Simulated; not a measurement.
# What K2AlGaO4 (built on the sites of a database entry of KAlO2) distorts into

Wanted: the energy along a soft mode of K2AlGaO4 (built on the sites of a database entry of KAlO2) and the structure at the end.

Program: an electronic-structure code. Level of theory: DFT LDA, scalar-relativistic, plane waves, PAW. Results are calculated unless marked as measured.

The structure was built from a prototype and need not be the compound's stable phase.

## Step 1: The structure

It takes space group F-43m (No. 216, cubic). The conventional cell has a = 8.064 Å, b = 8.064 Å, c = 8.064 Å, α = 90.00°, β = 90.00°, γ = 90.00°. K has 12 O at 3.35 Å and 4 Ga at 3.49 Å and 4 K at 3.49 Å nearest. Nearest to K lie 12 O at 3.34 Å and 4 Al at 3.49 Å and 4 K at 3.49 Å. Ga has 4 O at 1.78 Å nearest. Nearest to Al lie 4 O at 1.71 Å. Nearest to O lie 1 Al at 1.71 Å and 1 Ga at 1.78 Å and 6 K at 3.34 to 3.35 Å. Farther neighbours and most contacts between anions are not listed.

## Step 2: Phonons on a q mesh

The cell comes from relaxations at this level that are not shown. Stability and thermal properties need the whole zone. Linear response on a 4×4×4 q mesh gives force constants as far as a supercell of that size would, and the tensors from the zone-centre run are typed in so that the long-range dipole term is interpolated apart.

input.yaml reads:

```yaml
crystal:
  lattice:
    - [0.0, 4.0317754496, 4.0317754496]
    - [4.0317754496, 0.0, 4.0317754496]
    - [4.0317754496, 4.0317754496, 0.0]
  atoms:
    - { symbol: K, position: [0.0, 0.0, 0.0] }
    - { symbol: K, position: [0.25, 0.25, 0.25] }
    - { symbol: Ga, position: [0.75, 0.75, 0.75] }
    - { symbol: Al, position: [0.5, 0.5, 0.5] }
    - { symbol: O, position: [0.6224526712, 0.6224526712, 0.6224526712] }
    - { symbol: O, position: [0.1326419864, 0.6224526712, 0.6224526712] }
    - { symbol: O, position: [0.6224526712, 0.6224526712, 0.1326419864] }
    - { symbol: O, position: [0.6224526712, 0.1326419864, 0.6224526712] }
kpoints:
  mp_grid: { grid: [4, 4, 4] }
hamiltonian:
  xc: lda
scf:
  occupations: { method: fixed }
output:
  eigenvalues: true
phonons:
  method: dfpt
  qmesh: [4, 4, 4]
  temperatures: { t_max: 1000, t_step: 50 }
  qpath:
    path:
      - [[0.0, 0.0, 0.0], [-0.5, -0.5, 0.0], [-0.375, -0.375, 0.25]]
      - [[-0.375, 0.0, 0.375], [0.0, 0.0, 0.0], [0.0, 0.0, 0.5], [-0.5, -0.25, 0.25], [-0.5, -0.5, 0.0]]
    npoints: 10
  non_analytic_term:
    high_frequency_dielectric_tensor: [[2.7707, 0.0, 0.0], [0.0, 2.7707, 0.0], [0.0, 0.0, 2.7707]]
    born_effective_charges:
      - { species: K, tensor: [[1.234, 0.0, 0.0], [0.0, 1.234, 0.0], [0.0, 0.0, 1.234]] }
      - { species: K, tensor: [[1.2282, 0.0, 0.0], [0.0, 1.2282, 0.0], [0.0, 0.0, 1.2282]] }
      - { species: Ga, tensor: [[2.5301, 0.0, 0.0], [0.0, 2.5301, 0.0], [0.0, 0.0, 2.5301]] }
      - { species: Al, tensor: [[2.4677, 0.0, 0.0], [0.0, 2.4677, 0.0], [0.0, 0.0, 2.4677]] }
      - { species: O, tensor: [[-1.865, -0.4797, -0.4797], [-0.4797, -1.865, -0.4797], [-0.4797, -0.4797, -1.865]] }
      - { species: O, tensor: [[-1.865, 0.4797, 0.4797], [0.4797, -1.865, -0.4797], [0.4797, -0.4797, -1.865]] }
      - { species: O, tensor: [[-1.865, -0.4797, 0.4797], [-0.4797, -1.865, 0.4797], [0.4797, 0.4797, -1.865]] }
      - { species: O, tensor: [[-1.865, 0.4797, -0.4797], [0.4797, -1.865, 0.4797], [-0.4797, 0.4797, -1.865]] }
    source: "zone-centre run at this cell"
```

Started as:

```
$ dft run input.yaml --threads 8 --pin off --max-ram 14336MiB --backend cpu --events-out ev --progress --plain --runs-dir out
```

Numbers of over 12 decimals in the logs are rounded to 6 here.

Log:

```text
Warning: phonons: the dynamical matrix that this run interpolates holds no multipole term above the dipole-dipole one, and a site of this crystal is no centre of inversion, so its interpolated transverse optical and acoustic branches and sound speeds can stay off near Gamma, and the density of states and the thermodynamics with them. What a run solves at a wave vector of phonons.qpoints, Gamma apart, where the deck admits one, is free of this, and under fd what a larger phonons.supercell samples
Engine: dft, x86_64-unknown-linux-gnu
Pseudopotentials: kind: paw
Pseudopotential: K, paw, valence charge 9, recommended cutoff 420 eV (normal), K.paw
Pseudopotential: Ga, paw, valence charge 13, recommended cutoff 420 eV (normal), Ga.paw
Pseudopotential: Al, paw, valence charge 3, recommended cutoff 420 eV (normal), Al.paw
Pseudopotential: O, paw, valence charge 6, recommended cutoff 420 eV (normal), O.paw
Functional definition: SPW92
  exchange = slater_x
  correlation = pw_c
Crystal: 8 atoms, lattice volume = 131.075 Å³
Basis set: ecut = 420 eV, 2637 PW (Γ), exchange–correlation on 80×80×80 points (8 copies of the dense FFT grid, shifted against one another)
Bands: 37, of which v1, the nominal top of the filled ones, is band 29 counted from 1 (28 counted from 0)
Symmetry: 24 space group operations
k-points: 8 of 64 (time reversal used)
Non-local potential: K, projectors of the file, l = 0: 3, l = 1: 2, l = 2: 2
Non-local potential: Ga, projectors of the file, l = 0: 2, l = 1: 2, l = 2: 3, l = 3: 1
Non-local potential: Al, projectors of the file, l = 0: 2, l = 1: 2, l = 2: 1
Non-local potential: O, projectors of the file, l = 0: 2, l = 1: 2, l = 2: 1
PAW form: soft (Blöchl's): semilocal exchange-correlation on the pseudo side does not see the compensation charge
PAW frozen core: K, regenerated for the run's functional, and the local potential with it (the file was generated under x = pbe(κ = 0.804, μ = 0.219515), c = pbe(β = 0.066725))
PAW frozen core: Ga, regenerated for the run's functional, and the local potential with it (the file was generated under x = pbe(κ = 0.804, μ = 0.219515), c = pbe(β = 0.066725))
PAW frozen core: Al, regenerated for the run's functional, and the local potential with it (the file was generated under x = pbe(κ = 0.804, μ = 0.219515), c = pbe(β = 0.066725))
PAW frozen core: O, regenerated for the run's functional, and the local potential with it (the file was generated under x = pbe(κ = 0.804, μ = 0.219515), c = pbe(β = 0.066725))
PAW one-centre angular grid: K, 110 points (default); XC on 64 Gauss nodes
PAW one-centre angular grid: Ga, 590 points (default); XC on 64 Gauss nodes
PAW one-centre angular grid: Al, 110 points (default); XC on 64 Gauss nodes
PAW one-centre angular grid: O, 110 points (default); XC on 64 Gauss nodes
Initial density: superposition of atomic densities (neutral atoms: chi_scale 0, normalization atom), corrected by the library's trained network
Initial wavefunctions: pseudopotential atomic-orbital guess
Functional: x = slater, c = lda
SCF iter   1: F=—  HF=-9440.444920 eV  |F-HF|=—  |Δ(HF+E_count)|=         —  Δρ=1.42e-2  dr2=2.49e-1  ethr=1.77e-3  ⟨swp⟩=4.9  Hψ=1166  notcnv=0  defer=45
preconditioner: auto → Resta (q_TF=auto, 2.382 Å⁻¹)  ε∞=3.6  [insulator: Δε(μ)=2.416 eV  Ē_g=14.899 eV  n_scr=26 (ndim 8)  ℏωp=23.8 eV  f_vac=0.054  ε∞_Penn≈3.6]
SCF iter   2: F=—  HF=-9440.378693 eV  |F-HF|=—  |Δ(HF+E_count)|=   6.62e-2  Δρ=4.62e-3  dr2=1.03e-2  ethr=4.30e-4  ⟨swp⟩=2.1  Hψ=578  notcnv=0  defer=44
SCF iter   3: F=—  HF=-9440.375704 eV  |F-HF|=—  |Δ(HF+E_count)|=   2.99e-3  Δρ=1.93e-3  dr2=3.12e-3  ethr=1.77e-5  ⟨swp⟩=2.0  Hψ=407  notcnv=0  defer=46
SCF iter   4: F=—  HF=-9440.374910 eV  |F-HF|=—  |Δ(HF+E_count)|=   7.94e-4  Δρ=6.55e-4  dr2=3.48e-4  ethr=5.37e-6  ⟨swp⟩=2.1  Hψ=380  notcnv=0  defer=46
SCF iter   5: F=—  HF=-9440.374730 eV  |F-HF|=—  |Δ(HF+E_count)|=   1.80e-4  Δρ=1.31e-4  dr2=2.76e-5  ethr=6.00e-7  ⟨swp⟩=2.9  Hψ=538  notcnv=0  defer=22
SCF iter   6: F=—  HF=-9440.374733 eV  |F-HF|=—  |Δ(HF+E_count)|=   2.64e-6  Δρ=2.57e-5  dr2=1.83e-6  ethr=4.75e-8  ⟨swp⟩=1.6  Hψ=417  notcnv=0  defer=19
SCF iter   7: F=—  HF=-9440.374740 eV  |F-HF|=—  |Δ(HF+E_count)|=   6.42e-6  Δρ=6.36e-6  dr2=1.02e-7  ethr=3.16e-9  ⟨swp⟩=2.0  Hψ=439  notcnv=0  defer=18
SCF iter   8: F=—  HF=-9440.374740 eV  |F-HF|=—  |Δ(HF+E_count)|=   2.42e-8  Δρ=1.57e-6  dr2=2.26e-9  ethr=1.76e-10  ⟨swp⟩=2.0  Hψ=451  notcnv=0  defer=18
SCF iter   9: F=—  HF=-9440.374740 eV  |F-HF|=—  |Δ(HF+E_count)|=  4.37e-10  Δρ=2.30e-7  dr2=5.47e-11  ethr=3.89e-12  ⟨swp⟩=2.1  Hψ=492  notcnv=0  defer=18
SCF iter  10: F=-9440.374740 eV  HF=-9440.374740 eV  |F-HF|=5.46e-12  |Δ(HF+E_count)|=  1.82e-11  Δρ=4.48e-8  dr2=2.61e-12  ethr=1.00e-12  ⟨swp⟩=12.4  Hψ=1879  notcnv=0
SCF 1 converged in 10 iterations: F = -9440.374740 eV  dr2 = 2.61e-12
  greatest PAW one-centre occupation: 0.997 electrons in one spin orbital (limit 2), on the Ga atom at site 2 (counted from 0), in its partial waves of l = 2
NSCF: frozen V_eff on 8 k-points
NSCF: frozen V_eff on 24 k-points
DFPT response loops at q = (0, 0, 0) (fractional): preconditioner auto → none (the input reference at scf.mixing.eps_inf says where Resta's filter doesn't serve); β = 0.50; Broyden in place of MSR1
NSCF: frozen V_eff on 128 k-points
DFPT response loops at q = (0, 0, 0.25) (fractional): preconditioner auto → Resta (q_TF=auto, 2.382 Å⁻¹)  ε∞=4.7 (no band partly filled); β = 1.00, the filter's whole step (`scf.mixing.beta` (0.50) is not read by the response loops at its default; to damp them type it under 1.00, their step now; it binds the ground state too); Broyden in place of MSR1
NSCF: frozen V_eff on 72 k-points
DFPT response loops at q = (0, 0, -0.5) (fractional): mixed as the last ones told, above
NSCF: frozen V_eff on 128 k-points
DFPT response loops at q = (0, 0.25, 0.25) (fractional): mixed as the last ones told, above
NSCF: frozen V_eff on 128 k-points
DFPT response loops at q = (0, 0.25, -0.5) (fractional): mixed as the last ones told, above
NSCF: frozen V_eff on 128 k-points
DFPT response loops at q = (0, 0.25, -0.25) (fractional): mixed as the last ones told, above
NSCF: frozen V_eff on 72 k-points
DFPT response loops at q = (0, -0.5, -0.5) (fractional): mixed as the last ones told, above
NSCF: frozen V_eff on 128 k-points
DFPT response loops at q = (0.25, -0.5, -0.25) (fractional): mixed as the last ones told, above
SCF converged after 10 iterations
Free energy (F): -9440.374740 eV
Harris-Foulkes:  -9440.374740 eV  (|F-HF|=5.46e-12)
Internal energy: -9440.374740 eV  (E = F + TS)
E sigma→0 (E₀):  -9440.374740 eV
Fermi energy:    4.125402 eV
--- Per-component energies (eV) ---
  E_band       = -335.220202
  E_kinetic    = 1351.756510
  E_local      = -5316.892527  (includes V_loc(G=0)·N_el)
  E_nonlocal   = 677.401320
  E_hartree    = 2191.416981
  E_xc         = -664.475971
  E_vxc        = -788.526512  (∫ρ·V_xc dr)
  E_paw        = -4440.389806  (= ΣΔE_a)
  E_vpaw       = -641.802803  (= ΣTr[D̂ρ^β])
  E_aug_tail   = 0.009919  (compensation charges beyond the density's cutoff)
  E_ewald      = -3241.888048
  E_core_change = 2.686882  (= ΣΔE_core)
  E_smearing   = -0.000000  (= −TS)
  E_closure    = 0.000000  (closes the sum)
  Σ components = -9440.374740   (vs F -9440.374740, Δ=0.00e0)
--- Band table (eV; the first three rows and the last of 8) ---
  k-point 0: bands = [... 25 lower, 3.2415, 4.1164, 4.1164, 4.1164, 6.7979, 10.4021, 10.4021, 10.4021, ... 4 higher]
  k-point 1: bands = [... 25 lower, 3.1210, 3.8526, 3.8526, 4.1209, 7.6665, 10.1983, 10.5286, 10.5286, ... 4 higher]
  k-point 2: bands = [... 25 lower, 2.7517, 3.6577, 3.6577, 4.1254, 9.1821, 9.3641, 9.8503, 10.9969, ... 4 higher]
  k-point 7: bands = [... 25 lower, 3.0342, 3.4904, 3.6049, 3.6741, 9.7793, 9.8651, 10.0381, 10.2369, ... 4 higher]
--- Phonons (Γ-DFPT): 5 representative perturbations + reference (Σ response iterations 19) ---
  ASR residual: 2.979e-5 → 0.000e0 eV/Å²; symmetrization residual: 1.655e-6 eV/Å²
  ASR residual per site (eV/Å²): 2.42e-5 6.69e-6 8.72e-6 2.44e-6 2.98e-5 2.98e-5 2.98e-5 2.98e-5
  Γ frequencies (cm⁻¹): -210.18 -210.18 -210.18 -80.82 -80.82 -80.82 0.00 0.00 0.00 72.62 72.62 72.62 221.70 221.70 259.90 259.90 259.90 491.85 491.85 491.85 929.50 929.50 929.50 980.83
--- Phonons (arbitrary-q DFPT): 8 irreducible q on the 4×4×4 mesh ---
  q = [0.0000, 0.0000, 0.0000] (star 1, of the zone-centre solve; hermiticity 1.06e-7, symmetrization 3.58e-13): -210.18 -210.18 -210.18 -80.82 -80.82 -80.82 -0.00 -0.00 0.00 72.62 72.62 72.62 221.70 221.70 259.90 259.90 259.90 491.85 491.85 491.85 929.50 929.50 929.50 980.83
  q = [0.0000, 0.0000, 0.2500] (star 8, 7 solved perturbations in 304 linear systems a pass and spin channel, the states on 64 of 64 k-point pairs; hermiticity 1.10e-7, symmetrization 3.35e-13): -210.21 -175.92 -175.92 -76.91 -76.91 -5.89 49.41 49.41 67.30 67.30 104.78 151.11 213.01 213.01 254.57 254.57 312.35 486.56 492.50 492.50 929.44 929.44 971.45 1009.38
  q = [0.0000, 0.0000, -0.5000] (star 4, 7 solved perturbations in 180 linear systems a pass and spin channel, the states on 36 of 64 k-point pairs; hermiticity 1.11e-7, symmetrization 3.55e-8): -210.25 -138.68 -138.68 -72.05 -72.05 -53.50 33.80 33.80 109.35 138.39 138.39 170.27 170.27 237.40 253.43 253.43 270.62 480.04 493.16 493.16 929.38 929.38 966.62 1017.81
  q = [0.0000, 0.2500, 0.2500] (star 6, 12 solved perturbations in 384 linear systems a pass and spin channel, the states on 64 of 64 k-point pairs; hermiticity 1.10e-7, symmetrization 1.24e-8): -186.86 -186.86 -169.38 -74.15 -74.15 33.24 46.43 46.43 66.70 106.15 106.15 150.53 194.40 234.01 248.26 248.26 320.63 477.40 493.89 493.89 929.42 929.42 971.06 1014.37
  q = [0.0000, 0.2500, -0.5000] (star 24, 15 solved perturbations in 816 linear systems a pass and spin channel, the states on 64 of 64 k-point pairs; hermiticity 1.30e-7, symmetrization 2.73e-10): -185.42 -126.32 -119.27 -68.74 -68.11 -46.34 -14.08 20.51 63.69 127.43 132.05 176.96 200.43 228.05 237.77 253.76 294.15 461.66 494.63 500.97 929.36 929.49 967.70 1022.14
  q = [0.0000, 0.2500, -0.2500] (star 12, 14 solved perturbations in 572 linear systems a pass and spin channel, the states on 64 of 64 k-point pairs; hermiticity 9.69e-8, symmetrization 5.52e-9): -192.46 -148.58 -110.78 -73.01 -71.42 -35.62 -25.51 23.63 53.96 113.43 126.49 160.06 217.02 223.47 236.57 255.77 296.85 466.14 493.25 502.33 929.38 929.53 968.16 1018.80
  q = [0.0000, -0.5000, -0.5000] (star 3, 10 solved perturbations in 184 linear systems a pass and spin channel, the states on 36 of 64 k-point pairs; hermiticity 2.41e-7, symmetrization 9.26e-8): -169.53 -169.53 -63.49 -63.49 -27.58 -27.49 -27.49 10.87 29.63 118.05 194.67 194.67 205.22 205.22 222.05 236.44 307.26 458.52 496.11 496.11 929.33 929.33 968.00 1026.09
  q = [0.2500, -0.5000, -0.2500] (star 6, 10 solved perturbations in 268 linear systems a pass and spin channel, the states on 64 of 64 k-point pairs; hermiticity 2.60e-7, symmetrization 5.06e-8): -141.38 -139.12 -84.00 -63.99 -59.71 -51.66 -45.48 34.74 38.69 57.04 181.98 183.46 194.60 203.08 252.29 262.11 285.01 451.60 498.46 501.57 929.40 929.50 967.52 1025.05
  sum rule: each row above includes the acoustic sum rule's correction from the zone centre's row sums; it moved no ω² by more than (0.76 cm⁻¹)²
  mesh force constants: q→R imaginary residual 1.31e-18; ASR residual 2.979e-5 → 0.000e0 eV/Å²; symmetrization residual 2.842e-14 eV/Å²
  interpolated dispersion: 63 rows × 24 modes
  density of states and harmonic sums: on the 16×16×16 q-mesh, interpolated from the force constants of a 4×4×4 supercell (with the dipole–dipole term of supplied tensors)
  largest difference from the sums on the solved wave vectors: F 7.71e-2 eV, S 9.94e-5 and C_V 2.23e-5 eV/K
  zero-point energy: 0.436894 eV/cell   skipped modes (ω ≤ 0): 918, of them read as no rigid motion or as one in doubt: 915 (6.396e0 modes/cell left out, lowest -210.25 cm⁻¹)   left out of the sums: 2.67e-1 of the cell's modes: C_V's classical limit lies that fraction below 3 k_B per atom; for a crystal, a wire or a layer, F and S can be off by more, and a phonons.interpolated_qmesh denser along its periods is the remedy for the sampling
```

The job ended after 5.3 min (8 threads of Intel Xeon Platinum 8488C (Sapphire Rapids), shared host; peak memory 1.3 GiB).

Numbers from this step:

- gap on the k-mesh: 2.672 eV
- volume per atom: 16.38 Å³
- sum-rule residual before enforcement: 2.98e-5 eV/Å²
- lowest frequency on the path: -210.2 cm⁻¹
- point group: -43m
- highest frequency on the path or at a solved wavevector: 1026 cm⁻¹
- highest optical mode at the zone centre (no LO-TO term): 980.8 cm⁻¹
- lowest optical zone-centre mode: -210.2 cm⁻¹
- lowest mode on the q mesh (acoustic modes at Γ apart): -210.2 cm⁻¹

Frequencies (cm⁻¹) solved at each irreducible wavevector; negative means imaginary. Frequencies by wavevector, by row:

```csv
q in reciprocal lattice units,star,mode 1,mode 2,mode 3,mode 4,mode 22,mode 23,mode 24
0 0 0,1,-210.2,-210.2,-210.2,-80.8,929.5,929.5,980.8
0 0 0.25,8,-210.2,-175.9,-175.9,-76.9,929.4,971.5,1009
0 0 -0.5,4,-210.2,-138.7,-138.7,-72,929.4,966.6,1018
0 0.25 0.25,6,-186.9,-186.9,-169.4,-74.2,929.4,971.1,1014
0 0.25 -0.5,24,-185.4,-126.3,-119.3,-68.7,929.5,967.7,1022
0 0.25 -0.25,12,-192.5,-148.6,-110.8,-73,929.5,968.2,1019
0 -0.5 -0.5,3,-169.5,-169.5,-63.5,-63.5,929.3,968,1026
0.25 -0.5 -0.25,6,-141.4,-139.1,-84,-64,929.5,967.5,1025
```

Interpolated from a 4×4×4 q mesh, with the LO-TO term (at Γ the limit along the path; where Γ stands inside the path, tables give the limit on arrival). Phonon branches along the path, in cm⁻¹:

```csv
point,branch 1,branch 2,branch 3,branch 4,branch 21,branch 22,branch 23,branch 24
Γ,-210,-210,-210,-81,930,930,981,996
halfway,-187,-187,-169,-74,929,929,971,1014
X,-170,-170,-64,-64,929,929,968,1026
halfway,-172,-155,-66,-63,929,929,968,1026
U,-177,-114,-81,-61,929,930,968,1025
jump to K,-177,-114,-81,-61,929,930,968,1025
halfway,-200,-175,-150,-76,930,930,970,1013
Γ,-210,-210,-210,-81,930,930,981,996
halfway,-210,-176,-176,-77,929,929,972,1009
L,-210,-139,-139,-72,929,929,967,1018
halfway,-189,-130,-97,-70,929,929,967,1022
W,-141,-139,-84,-64,929,930,968,1025
halfway,-158,-158,-68,-64,929,929,968,1026
X,-170,-170,-64,-64,929,929,968,1026
```

Symmetry leaves 8 wavevectors to solve. The lowest mode among them, the acoustic zeros apart, lies at q = (0, 0, -0.5) and is imaginary, 210.2i cm⁻¹, so the energy falls along it.

## Step 3: The mode frozen in, largest atomic shift 0 Å

The mode followed lies at Γ with frequency 210.2i cm⁻¹ and is 3-fold degenerate, the softest among the wavevectors solved. At small amplitude the distorted cell has space group no. 8 by a symmetry search on the positions. The undistorted cell that holds it gives the zero of energy on the same k mesh.

input.yaml, the sections that differ from step 2:

```yaml
scf:
  occupations: { method: gaussian, width: 0.02 }
output:
  forces: true
  stress: true
  eigenvalues: true
# crystal, kpoints, hamiltonian: as in step 2
# phonons: removed
```

Log:

```text
[...]
Crystal: 8 atoms, lattice volume = 131.075 Å³
Basis set: ecut = 420 eV, 2637 PW (Γ)
Bands: 37, of which v1, the nominal top of the filled ones, is band 29 counted from 1 (28 counted from 0)
Symmetry: 24 space group operations
[...]
k-points: 8 of 64 (time reversal used)
[...]
k-point 0: bands = [... 25 lower, 3.2415, 4.1163, 4.1163, 4.1163, 6.7979, 10.4020, 10.4020, 10.4020, ... 3 higher]
  k-point 1: bands = [... 25 lower, 3.1210, 3.8526, 3.8526, 4.1209, 7.6665, 10.1983, 10.5286, 10.5286, ... 3 higher]
  k-point 2: bands = [... 25 lower, 2.7517, 3.6577, 3.6577, 4.1254, 9.1821, 9.3641, 9.8503, 10.9968, ... 3 higher]
  k-point 7: bands = [... 25 lower, 3.0342, 3.4903, 3.6049, 3.6741, 9.7793, 9.8651, 10.0381, 10.2369, ... 3 higher]
[key lines of the parts left out:]
SCF converged after 8 iterations
Free energy (F): -9440.374736 eV
Fermi energy:    5.461733 eV
P = ⅓ Tr σ = 0.0016 GPa (0.016 kbar)
```

Elapsed: 0.6 s, on 8 threads; peak memory 0.51 GiB.

This step gave:

```yaml
pressure: 0.001584 GPa
energy_from_the_undistorted_cell: 0 meV/atom
```

At this level the gap is 2.67 eV on the k-mesh of the self-consistent run, which can miss the band edges.

## Step 4: The mode frozen in, largest atomic shift 0.6 Å

The atoms are moved along the unstable eigenvector, the largest shift by 0.6 Å, with the cell fixed.

input.yaml, the sections that differ from step 3:

```yaml
crystal:
  lattice:
    - [0.0, 4.0317754496, 4.0317754496]
    - [4.0317754496, 0.0, 4.0317754496]
    - [4.0317754496, 4.0317754496, 0.0]
  atoms:
    - { symbol: K, position: [0.0, 0.0, 0.0] }
    - { symbol: K, position: [0.25, 0.25, 0.25] }
    - { symbol: Ga, position: [0.75, 0.75, 0.75] }
    - { symbol: Al, position: [0.5, 0.5, 0.5] }
    - { symbol: O, position: [0.6224526712, 0.5616980539, 0.6832072884] }
    - { symbol: O, position: [0.1326419864, 0.5616980539, 0.6832072884] }
    - { symbol: O, position: [0.5616980539, 0.7439619057, 0.1326419864] }
    - { symbol: O, position: [0.6832072884, 0.1326419864, 0.5009434367] }
# kpoints, hamiltonian, scf, output: as in step 3
```

Log:

```text
[...]
Crystal: 8 atoms, lattice volume = 131.075 Å³
Basis set: ecut = 420 eV, 2637 PW (Γ)
Bands: 37, of which v1, the nominal top of the filled ones, is band 29 counted from 1 (28 counted from 0)
Symmetry: 2 space group operations
[...]
k-points: 24 of 64 (time reversal used)
[...]
k-point 0: bands = [... 25 lower, 3.1062, 3.1241, 3.6679, 3.8661, 6.7037, 10.5260, 10.6048, 10.6259, ... 3 higher]
  k-point 1: bands = [... 25 lower, 2.9986, 3.2082, 3.5882, 3.8459, 7.6156, 10.3143, 10.5010, 10.6025, ... 3 higher]
  k-point 2: bands = [... 25 lower, 2.8253, 3.2259, 3.5164, 3.8437, 9.0323, 9.4555, 9.9996, 10.8656, ... 3 higher]
  k-point 23: bands = [... 25 lower, 2.8441, 3.0870, 3.3812, 3.5001, 9.6580, 9.9690, 10.1320, 10.2968, ... 3 higher]
[key lines of the parts left out:]
SCF converged after 8 iterations
Free energy (F): -9440.940295 eV
Fermi energy:    5.284909 eV
P = ⅓ Tr σ = -7.2805 GPa (-72.805 kbar)
```

The job ended after 1.4 s (8 threads; peak memory 0.54 GiB).

This step gave:

```
pressure                         : -7.281 GPa
gap on the k-mesh                : 2.838 eV
energy from the undistorted cell : -70.69 meV/atom
```

The energy, extrapolated to zero smearing, is -70.69 meV/atom against the undistorted cell.

The run ends at a pressure of -7.28 GPa, with forces up to 0.75 eV/Å.

[end of part 1 of 3]

[Logs are printed without paths, hosts, clocks, repeated set-up lines and the standing remarks that a program may print on its own settings, such as how far it seeks lower states.]

[Hosts, paths, dates, database ids (printed as entryN), source tags and the programs' standing remarks are cut or masked in the printed files.]
